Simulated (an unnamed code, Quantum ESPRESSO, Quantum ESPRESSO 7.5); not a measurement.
## W(110), 4 layers, one monolayer of O on longbridge sites against a metal electrode

How does the Fermi level of W(110), 4 layers, one monolayer of O on longbridge sites move as charge is added against a counter-electrode?

Program: Quantum ESPRESSO 7.5. Level of theory: plane-wave DFT, PBE, GBRV ultrasoft pseudopotentials (geometry by the unnamed code with PAW datasets; geometry under PBE). Results are calculated unless marked as measured.

### 1. Starting point

The cell holds 5 atoms: 4 W and 1 O. Its edges and angles: a = 2.737 Å, b = 2.737 Å, c = 24.703 Å, α = 90.0°, β = 90.0°, γ = 70.5°. It derives from W. Vacuum lies along c.

### 2. Relaxation with the unnamed code

The geometry comes first, from a plane-wave PAW code, so that the later runs on this slab share one structure.

input.yaml reads:

```yaml
crystal:
  lattice:
    - [2.2344574285, -1.58, 0.0]
    - [2.2344574285, 1.58, 0.0]
    - [0.0, 0.0, 24.7033722856]
  atoms:
    - { symbol: W, position: [0.0, 0.0, 0.3157463649] }
    - { symbol: W, position: [0.5, 0.5, 0.4061978791] }
    - { symbol: W, position: [0.0, 0.0, 0.4966493933] }
    - { symbol: W, position: [0.5, 0.5, 0.5871009074] }
    - { symbol: O, position: [0.0, 0.0, 0.653641464] }
kpoints:
  mp_grid: { grid: [10, 10, 1] }
hamiltonian:
  xc: pbe
scf:
  occupations: { method: fermi_dirac, width: 0.1 }
  convergence: { dr2_threshold: 1.0e-08 }
efield:
  axis: 3
  dipole_correction: true
  ramp_position: 0.97
  ramp_width: 0.04
relax:
  f_tol: 0.01
  constraints: [{ sites: [0, 1] }]
output:
  write_potential: true
  write_density: true
  volumetric_format: npy
```

Command:

```bash
> dft run input.yaml --threads 2 --pin off --max-ram 4096MiB --backend cpu --events-out ev --progress --plain --runs-dir out
```

Numbers of over 12 decimals in the logs are rounded to 6 here.

The log of the run:

```text
Engine: dft, aarch64-unknown-linux-gnu
Pseudopotentials: kind: paw
Pseudopotential: W, paw, valence charge 14, recommended cutoff 420 eV (normal), W.paw
Pseudopotential: O, paw, valence charge 6, recommended cutoff 420 eV (normal), O.paw
Functional definition: PBE
  parameter kappa = 0.804
  parameter beta = 0.066725
  exchange = pbe_x(kappa = kappa, mu = beta*pi^2/3)
  correlation = pbe_c(beta = beta)
Crystal: 5 atoms, lattice volume = 174.428 Å³
Basis set: ecut = 420 eV, 3461 PW (Γ), exchange–correlation on 40×40×360 points (8 copies of the dense FFT grid, shifted against one another)
Bands: 38, of which v1, the nominal top of the filled ones, is band 31 counted from 1 (30 counted from 0)
Symmetry: 4 space group operations
Space group: Cmm2 (ITA 35), of the structure as read, at distance tolerance 5.6e-5 Å
k-points: 31 of 100
Non-local potential: W, projectors of the file, l = 0: 3, l = 1: 2, l = 2: 2, l = 3: 1
Non-local potential: O, projectors of the file, l = 0: 2, l = 1: 2, l = 2: 1
PAW form: soft (Blöchl's): semilocal exchange-correlation on the pseudo side does not see the compensation charge
PAW one-centre angular grid: W, 590 points (default); XC on 64 Gauss nodes
PAW one-centre angular grid: O, 110 points (default); XC on 64 Gauss nodes
Initial density: superposition of atomic densities (neutral atoms: chi_scale 0, normalization atom), corrected by the library's trained network
Initial wavefunctions: pseudopotential atomic-orbital guess
Functional: x = pbe(κ = 0.804, μ = 0.219515), c = pbe(β = 0.066725)
SCF iter   1: F=—  HF=-42103.169612 eV  |F-HF|=—  |Δ(HF+E_count)|=         —  Δρ=8.65e-3  dr2=8.12e-1  ethr=1.77e-3  p=-0.128 e·Å  D=-1.33e-1 V/Å  ΔV_dip=3.28 eV  dr2_dipole=2.24e-1  V_vac-E_F(+/−)=8.30/5.02 eV  ⟨swp⟩=8.6  Hψ=5968  notcnv=0
efield: sawtooth ramp at fractional position 0.9700 (set: `efield.ramp_position`, or a place that a band, a saddle search or an elastic batch's reference lends), width 0.0400; the density the first Hamiltonian is built on has a dipole p = -0.128 e·Å; the dipole correction subtracts the counter field D = -1.33e-1 V/Å, which shifts the + side's vacuum level by +3.28 eV against the − side's; the planar-averaged density in the ramp window peaks in size at 3.3e-5 e/Å³
preconditioner: auto → LDOS  [metal: Δε(μ)=0.072 eV  Ē_g=5.850 eV  σ=0.100 eV  W_gap=0.17  n_scr=18 (ndim 8)  ℏωp=15.4 eV  f_vac=0.534  D(μ)=3.30/eV (n_scr^D=14)  β→1.0]
SCF iter   2: F=—  HF=-42103.146159 eV  |F-HF|=—  |Δ(HF+E_count)|=   2.35e-2  Δρ=5.87e-3  dr2=1.26e-1  ethr=1.31e-3  p=-0.123 e·Å  D=-1.27e-1 V/Å  ΔV_dip=3.15 eV  dr2_dipole=1.18e-2  V_vac-E_F(+/−)=8.08/4.94 eV  ⟨swp⟩=2.0  Hψ=1603  notcnv=0
SCF iter   3: F=—  HF=-42103.137306 eV  |F-HF|=—  |Δ(HF+E_count)|=   8.85e-3  Δρ=1.04e-3  dr2=5.19e-3  ethr=2.04e-4  p=-0.122 e·Å  D=-1.27e-1 V/Å  ΔV_dip=3.13 eV  dr2_dipole=1.46e-3  V_vac-E_F(+/−)=8.06/4.93 eV  ⟨swp⟩=2.1  Hψ=1524  notcnv=0
SCF iter   4: F=—  HF=-42103.137512 eV  |F-HF|=—  |Δ(HF+E_count)|=   2.06e-4  Δρ=1.98e-4  dr2=2.98e-4  ethr=8.37e-6  p=-0.123 e·Å  D=-1.27e-1 V/Å  ΔV_dip=3.14 eV  dr2_dipole=8.94e-5  V_vac-E_F(+/−)=8.07/4.92 eV  ⟨swp⟩=2.4  Hψ=1654  notcnv=0
SCF iter   5: F=—  HF=-42103.137552 eV  |F-HF|=—  |Δ(HF+E_count)|=   4.01e-5  Δρ=7.51e-5  dr2=1.19e-5  ethr=4.80e-7  p=-0.123 e·Å  D=-1.27e-1 V/Å  ΔV_dip=3.15 eV  dr2_dipole=9.69e-7  V_vac-E_F(+/−)=8.07/4.92 eV  ⟨swp⟩=2.4  Hψ=1866  notcnv=0
SCF iter   6: F=—  HF=-42103.137553 eV  |F-HF|=—  |Δ(HF+E_count)|=   2.99e-7  Δρ=2.86e-5  dr2=1.94e-6  ethr=1.92e-8  p=-0.123 e·Å  D=-1.27e-1 V/Å  ΔV_dip=3.15 eV  dr2_dipole=4.70e-8  V_vac-E_F(+/−)=8.07/4.92 eV  ⟨swp⟩=3.3  Hψ=2396  notcnv=0
SCF iter   7: F=—  HF=-42103.137622 eV  |F-HF|=—  |Δ(HF+E_count)|=   6.98e-5  Δρ=9.24e-6  dr2=1.67e-7  ethr=3.13e-9  p=-0.123 e·Å  D=-1.27e-1 V/Å  ΔV_dip=3.15 eV  dr2_dipole=3.16e-9  V_vac-E_F(+/−)=8.07/4.92 eV  ⟨swp⟩=2.8  Hψ=2129  notcnv=0
SCF iter   8: F=—  HF=-42103.137623 eV  |F-HF|=—  |Δ(HF+E_count)|=   2.30e-7  Δρ=2.81e-6  dr2=2.17e-8  ethr=2.70e-10  p=-0.123 e·Å  D=-1.27e-1 V/Å  ΔV_dip=3.15 eV  dr2_dipole=3.83e-9  V_vac-E_F(+/−)=8.07/4.92 eV  ⟨swp⟩=3.2  Hψ=2138  notcnv=0
SCF iter   9: F=-42103.137623 eV  HF=-42103.137623 eV  |F-HF|=8.20e-9  |Δ(HF+E_count)|=   4.48e-8  Δρ=7.15e-7  dr2=2.28e-9  ethr=1.61e-11  p=-0.123 e·Å  D=-1.27e-1 V/Å  ΔV_dip=3.15 eV  dr2_dipole=3.89e-11  V_vac-E_F(+/−)=8.07/4.92 eV  ⟨swp⟩=11.7  Hψ=9223  notcnv=0
SCF 1 converged in 9 iterations: F = -42103.137623 eV  dr2 = 2.28e-9
  greatest PAW one-centre occupation: 1.000 electrons in one spin orbital (limit 2), on the W atom at site 3 (counted from 0), in its partial waves of l = 0
relax step   1: F+E_penalty+E_count = -42103.13762262 eV  Δ(F+E_penalty+E_count) = +0.000e0 eV  max|allowed force component| = 5.227e0 eV/Å  Δτ_max = 0.0000 Å  (9 SCF iters, accepted)
Initial density: handed on by an earlier stage of this run
Initial wavefunctions: those handed on with the density
iter 1 solved again at ethr=1.61e-3 eV; its pass at ethr=3.10e-3 eV (dr2=9.98e-1 eV) is discarded
SCF iter   1: F=—  HF=-42104.538733 eV  |F-HF|=—  |Δ(HF+E_count)|=         —  Δρ=1.96e-2  dr2=9.96e-1  ethr=1.61e-3  p=-0.123 e·Å  D=-1.27e-1 V/Å  ΔV_dip=3.15 eV  dr2_dipole=3.91e-1  V_vac-E_F(+/−)=8.01/4.86 eV  ⟨swp⟩=1.6  Hψ=5391  notcnv=0
efield: sawtooth ramp at fractional position 0.9700 (set: `efield.ramp_position`, or a place that a band, a saddle search or an elastic batch's reference lends), width 0.0400; the density the first Hamiltonian is built on has a dipole p = -0.123 e·Å; the dipole correction subtracts the counter field D = -1.27e-1 V/Å, which shifts the + side's vacuum level by +3.15 eV against the − side's; the planar-averaged density in the ramp window peaks in size at 5.3e-6 e/Å³
preconditioner: auto → LDOS  [metal: Δε(μ)=0.029 eV  Ē_g=6.305 eV  σ=0.100 eV  W_gap=0.07  n_scr=18 (ndim 8)  ℏωp=15.4 eV  f_vac=0.539  D(μ)=2.67/eV (n_scr^D=12)  β→1.0]
SCF iter   2: F=—  HF=-42104.499104 eV  |F-HF|=—  |Δ(HF+E_count)|=   3.96e-2  Δρ=1.69e-2  dr2=5.23e-1  ethr=1.61e-3  p=-0.001 e·Å  D=-1.46e-3 V/Å  ΔV_dip=0.04 eV  dr2_dipole=1.01e-1  V_vac-E_F(+/−)=4.94/4.90 eV  ⟨swp⟩=3.4  Hψ=2744  notcnv=0
SCF iter   3: F=—  HF=-42104.370073 eV  |F-HF|=—  |Δ(HF+E_count)|=   1.29e-1  Δρ=2.87e-3  dr2=1.28e-2  ethr=8.44e-4  p=-0.056 e·Å  D=-5.86e-2 V/Å  ΔV_dip=1.45 eV  dr2_dipole=2.47e-4  V_vac-E_F(+/−)=6.34/4.89 eV  ⟨swp⟩=3.0  Hψ=2534  notcnv=0
[...]
SCF iter   3: F=—  HF=-42104.379174 eV  |F-HF|=—  |Δ(HF+E_count)|=   5.84e-2  Δρ=1.80e-3  dr2=1.20e-2  ethr=4.71e-4  p=-0.036 e·Å  D=-3.73e-2 V/Å  ΔV_dip=0.92 eV  dr2_dipole=1.74e-4  V_vac-E_F(+/−)=5.80/4.88 eV  ⟨swp⟩=2.4  Hψ=2064  notcnv=0
SCF iter   4: F=—  HF=-42104.375889 eV  |F-HF|=—  |Δ(HF+E_count)|=   3.28e-3  Δρ=3.94e-4  dr2=3.17e-4  ethr=1.93e-5  p=-0.035 e·Å  D=-3.63e-2 V/Å  ΔV_dip=0.90 eV  dr2_dipole=1.96e-5  V_vac-E_F(+/−)=5.77/4.87 eV  ⟨swp⟩=3.0  Hψ=2227  notcnv=0
SCF iter   5: F=—  HF=-42104.375881 eV  |F-HF|=—  |Δ(HF+E_count)|=   7.81e-6  Δρ=9.70e-5  dr2=1.79e-5  ethr=5.11e-7  p=-0.034 e·Å  D=-3.57e-2 V/Å  ΔV_dip=0.88 eV  dr2_dipole=1.51e-7  V_vac-E_F(+/−)=5.76/4.87 eV  ⟨swp⟩=2.7  Hψ=2214  notcnv=0
SCF iter   6: F=—  HF=-42104.375875 eV  |F-HF|=—  |Δ(HF+E_count)|=   6.04e-6  Δρ=2.59e-5  dr2=1.43e-6  ethr=2.88e-8  p=-0.035 e·Å  D=-3.58e-2 V/Å  ΔV_dip=0.88 eV  dr2_dipole=1.87e-7  V_vac-E_F(+/−)=5.76/4.87 eV  ⟨swp⟩=2.4  Hψ=2188  notcnv=0
SCF iter   7: F=—  HF=-42104.375948 eV  |F-HF|=—  |Δ(HF+E_count)|=   7.29e-5  Δρ=7.65e-6  dr2=1.21e-7  ethr=2.30e-9  p=-0.034 e·Å  D=-3.58e-2 V/Å  ΔV_dip=0.88 eV  dr2_dipole=2.85e-9  V_vac-E_F(+/−)=5.76/4.87 eV  ⟨swp⟩=3.3  Hψ=2324  notcnv=0
SCF iter   8: F=-42104.375948 eV  HF=-42104.375948 eV  |F-HF|=2.73e-8  |Δ(HF+E_count)|=   2.09e-7  Δρ=1.93e-6  dr2=7.61e-9  ethr=1.61e-11  p=-0.034 e·Å  D=-3.58e-2 V/Å  ΔV_dip=0.88 eV  dr2_dipole=1.70e-9  V_vac-E_F(+/−)=5.76/4.87 eV  ⟨swp⟩=9.8  Hψ=10198  notcnv=0
SCF 3 converged in 8 iterations: F = -42104.375948 eV  dr2 = 7.61e-9
relax step   3: F+E_penalty+E_count = -42104.37594827 eV  Δ(F+E_penalty+E_count) = -9.030e-3 eV  max|allowed force component| = 1.449e0 eV/Å  Δτ_max = 0.1985 Å  (8 SCF iters, accepted)
[...]
relax step   4: F+E_penalty+E_count = -42104.43713573 eV  Δ(F+E_penalty+E_count) = -6.119e-2 eV  max|allowed force component| = 1.291e-1 eV/Å  Δτ_max = 0.0577 Å  (8 SCF iters, accepted)
[...]
relax step   5: F+E_penalty+E_count = -42104.43770694 eV  Δ(F+E_penalty+E_count) = -5.712e-4 eV  max|allowed force component| = 3.741e-2 eV/Å  Δτ_max = 0.0241 Å  (7 SCF iters, accepted)
SCF iter   1: F=—  HF=-42104.437881 eV  |F-HF|=—  |Δ(HF+E_count)|=         —  Δρ=6.43e-4  dr2=7.29e-4  ethr=1.16e-5  p=-0.037 e·Å  D=-3.86e-2 V/Å  ΔV_dip=0.95 eV  dr2_dipole=4.11e-10  V_vac-E_F(+/−)=5.84/4.89 eV  ⟨swp⟩=2.2  Hψ=2251  notcnv=0
efield: sawtooth ramp at fractional position 0.9700 (set: `efield.ramp_position`, or a place that a band, a saddle search or an elastic batch's reference lends), width 0.0400; the density the first Hamiltonian is built on has a dipole p = -0.037 e·Å; the dipole correction subtracts the counter field D = -3.86e-2 V/Å, which shifts the + side's vacuum level by +0.95 eV against the − side's; the planar-averaged density in the ramp window peaks in size at 3.6e-6 e/Å³
preconditioner: auto → LDOS  [metal: Δε(μ)=0.051 eV  Ē_g=6.484 eV  σ=0.100 eV  W_gap=0.13  n_scr=18 (ndim 8)  ℏωp=15.4 eV  f_vac=0.546  D(μ)=2.65/eV (n_scr^D=12)  β→1.0]
SCF iter   2: F=—  HF=-42104.437818 eV  |F-HF|=—  |Δ(HF+E_count)|=   6.33e-5  Δρ=2.24e-4  dr2=2.02e-4  ethr=1.18e-6  p=-0.037 e·Å  D=-3.83e-2 V/Å  ΔV_dip=0.95 eV  dr2_dipole=2.13e-6  V_vac-E_F(+/−)=5.83/4.89 eV  ⟨swp⟩=2.2  Hψ=1921  notcnv=0
SCF iter   3: F=—  HF=-42104.437795 eV  |F-HF|=—  |Δ(HF+E_count)|=   2.31e-5  Δρ=9.48e-5  dr2=2.65e-5  ethr=3.26e-7  p=-0.038 e·Å  D=-3.89e-2 V/Å  ΔV_dip=0.96 eV  dr2_dipole=9.72e-7  V_vac-E_F(+/−)=5.85/4.89 eV  ⟨swp⟩=2.3  Hψ=1705  notcnv=0
SCF iter   4: F=—  HF=-42104.437777 eV  |F-HF|=—  |Δ(HF+E_count)|=   1.71e-5  Δρ=1.58e-5  dr2=5.92e-7  ethr=4.27e-8  p=-0.037 e·Å  D=-3.87e-2 V/Å  ΔV_dip=0.96 eV  dr2_dipole=7.85e-9  V_vac-E_F(+/−)=5.84/4.89 eV  ⟨swp⟩=3.0  Hψ=1972  notcnv=0
SCF iter   5: F=—  HF=-42104.437846 eV  |F-HF|=—  |Δ(HF+E_count)|=   6.81e-5  Δρ=3.37e-6  dr2=3.45e-8  ethr=9.54e-10  p=-0.037 e·Å  D=-3.87e-2 V/Å  ΔV_dip=0.96 eV  dr2_dipole=6.39e-10  V_vac-E_F(+/−)=5.84/4.89 eV  ⟨swp⟩=3.3  Hψ=2316  notcnv=0
SCF iter   6: F=-42104.437846 eV  HF=-42104.437846 eV  |F-HF|=1.00e-8  |Δ(HF+E_count)|=   2.52e-8  Δρ=1.04e-6  dr2=2.22e-9  ethr=1.61e-11  p=-0.037 e·Å  D=-3.87e-2 V/Å  ΔV_dip=0.96 eV  dr2_dipole=4.51e-10  V_vac-E_F(+/−)=5.84/4.89 eV  ⟨swp⟩=11.6  Hψ=9478  notcnv=0
SCF 6 converged in 6 iterations: F = -42104.437846 eV  dr2 = 2.22e-9
relax step   6: F+E_penalty+E_count = -42104.43784555 eV  Δ(F+E_penalty+E_count) = -1.386e-4 eV  max|allowed force component| = 8.022e-4 eV/Å  Δτ_max = 0.0074 Å  (6 SCF iters, accepted)
NSCF: frozen V_eff on 31 k-points
the band table was solved once a step of the walk had ended and its energy, with any forces and stress, was formed, with the checks that follow a solve (5488 applications of the Hamiltonian). They found nothing against the state; the energy, forces and stress were not computed again (output.eigenvalues in the input reference)
WARN: The output density's exchange-correlation potential varies sharply where the density is thin. Do not read a vacuum level from v_tot or v_xc, or from such a field of the output density. On a cell that repeats whose density bears no net charge and no dipole along the vacuum's axis use v_es (v_loc + v_h of the components); under efield.dipole_correction with no amplitude use v_es + v_field, which holds any externa [...]
SCF converged after 6 iterations
Free energy (F): -42104.437846 eV
Harris-Foulkes:  -42104.437846 eV  (|F-HF|=1.00e-8)
Internal energy: -42104.352674 eV  (E = F + TS)
E sigma→0 (E₀):  -42104.395260 eV
Entropy (-TS):   -0.085171 eV (-17.034 meV/atom)
Fermi energy:    5.447799 eV
Dipole field:    D = -0.038679 V/Å  (p = -0.037284 e·Å, saw-weighted, corrected)
Work function:   Φ+ = 5.8430 eV   Φ− = 4.8875 eV
Levels:          The Fermi level and band energies are counted from a zero that moves with the ramp; work functions are not
--- Per-component energies (eV) ---
  E_band       = -1322.223417
  E_kinetic    = 1970.430679
  E_local      = -77361.954291  (includes V_loc(G=0)·N_el)
  E_nonlocal   = 51.024009
  E_hartree    = 37799.834578
  E_xc         = -1138.576724
  E_vxc        = -1045.364812  (∫ρ·V_xc dr)
  E_paw        = -34407.504365  (= ΣΔE_a)
  E_vpaw       = -534.910350  (= ΣTr[D̂ρ^β])
  E_aug_tail   = 0.002127  (compensation charges beyond the density's cutoff)
  E_efield     = 0.000721  (sawtooth field / dipole correction)
  E_vefield    = -1.118078  (∫n·V_field dr)
  E_ewald      = 30982.390592
  E_smearing   = -0.085171  (= −TS)
  E_closure    = -0.000000  (closes the sum)
  Σ components = -42104.437846   (vs F -42104.437846, Δ=0.00e0)
--- Forces (eV/Å), atoms counted from 1 ---
  atom   1  W      0.00000000     0.00000000     0.55387118
  atom   2  W      0.00000000    -0.00000000    -0.55245375
  atom   3  W      0.00000000    -0.00000000    -0.00035946
  atom   4  W      0.00000000    -0.00000000    -0.00080223
  atom   5  O      0.00000000    -0.00000000    -0.00023187
  max |Σ_I F_I| component: 2.39e-5 eV/Å
--- Band table (eV; the first three rows and the last of 31) ---
  k-point 0: bands = [... 27 lower, 3.7853, 3.8969, 3.9779, 4.1346, 5.0609, 5.5357, 6.9269, 7.0694, ... 3 higher]
  k-point 1: bands = [... 27 lower, 3.5638, 3.7807, 3.8921, 4.3327, 4.9935, 5.3838, 6.6427, 7.0429, ... 3 higher]
  k-point 2: bands = [... 27 lower, 3.4497, 3.6677, 3.9116, 4.2112, 5.2354, 5.8162, 6.4808, 6.9503, ... 3 higher]
  k-point 30: bands = [... 27 lower, 4.6743, 4.7446, 5.9310, 6.6182, 6.8264, 7.2168, 7.5204, 9.0507, ... 3 higher]
--- Relaxed structure (6 steps of the walk, 6 accepted, 0 SCFs on fresh bases) ---
  F+E_penalty+E_count = -42104.43784555 eV   max|allowed force component| = 8.022e-4 eV/Å
  atoms:
    - { symbol: W, position: [0.0, 0.0, 0.3157463649] }
    - { symbol: W, position: [0.5, 0.5, 0.4061978791] }
    - { symbol: W, position: [-8.066202631783153e-19, 8.066202631783153e-19, 0.498508] }
    - { symbol: W, position: [0.5, 0.5, 0.591501] }
    - { symbol: O, position: [5.848531840108606e-18, -5.848531840108606e-18, 0.640164] }
```

Run time: 57 s. Hardware: 2 threads of Arm Neoverse V1, shared host; peak memory 0.48 GiB; 1.9 min of CPU time.

Step by step:

```tsv
step	energy less that of the first step (eV)	largest force component (eV/Å)
1	0.0000	5.2269
2	-1.2293	1.0241
3	-1.2383	1.4486
4	-1.2995	0.1291
5	-1.3001	0.0374
6	-1.3002	0.0008
```

The atoms that moved most (Å):

```tsv
atom	dx	dy	dz	length
O5	0.000	0.000	-0.333	0.333
W4	0.000	0.000	0.109	0.109
W3	0.000	0.000	0.046	0.046
```

Final coordinates:

```xyz
5
Lattice="2.2345 -1.5800 0.0000 2.2345 1.5800 0.0000 0.0000 0.0000 24.7034" Properties=species:S:1:pos:R:3
W     0.0000    0.0000    7.8000
W     2.2345    0.0000   10.0345
W     0.0000    0.0000   12.3148
W     2.2345    0.0000   14.6121
O     0.0000    0.0000   15.8142
```

The relaxation lowers the energy by 260 meV an atom. Held were the atoms numbered 1 and 2; the forces quoted are those on the free ones.

Read from the output:

- free energy: -42104.4378 eV
- energy at zero smearing: -42104.3953 eV
- smearing term TS: 0.08517 eV
- Fermi energy: 5.448 eV
- symmetry operations: 4
- work function of the upper face: 5.843 eV
- work function of the lower face: 4.887 eV
- dipole along the normal: -0.03728 e·Å

(Continued in part 2 of 5.)

[Logs are printed without paths, hosts, clocks, repeated set-up lines and the standing remarks that a program may print on its own settings, such as how far it seeks lower states.]

[Hosts, paths, dates, database ids (printed as entryN), source tags and the programs' standing remarks are cut or masked in the printed files.]

[Maps of the electrostatic potential energy from the unnamed code leave out the sawtooth potential of an applied field or a dipole correction, so their vacuum need not be flat; planar profiles and work functions include it.]
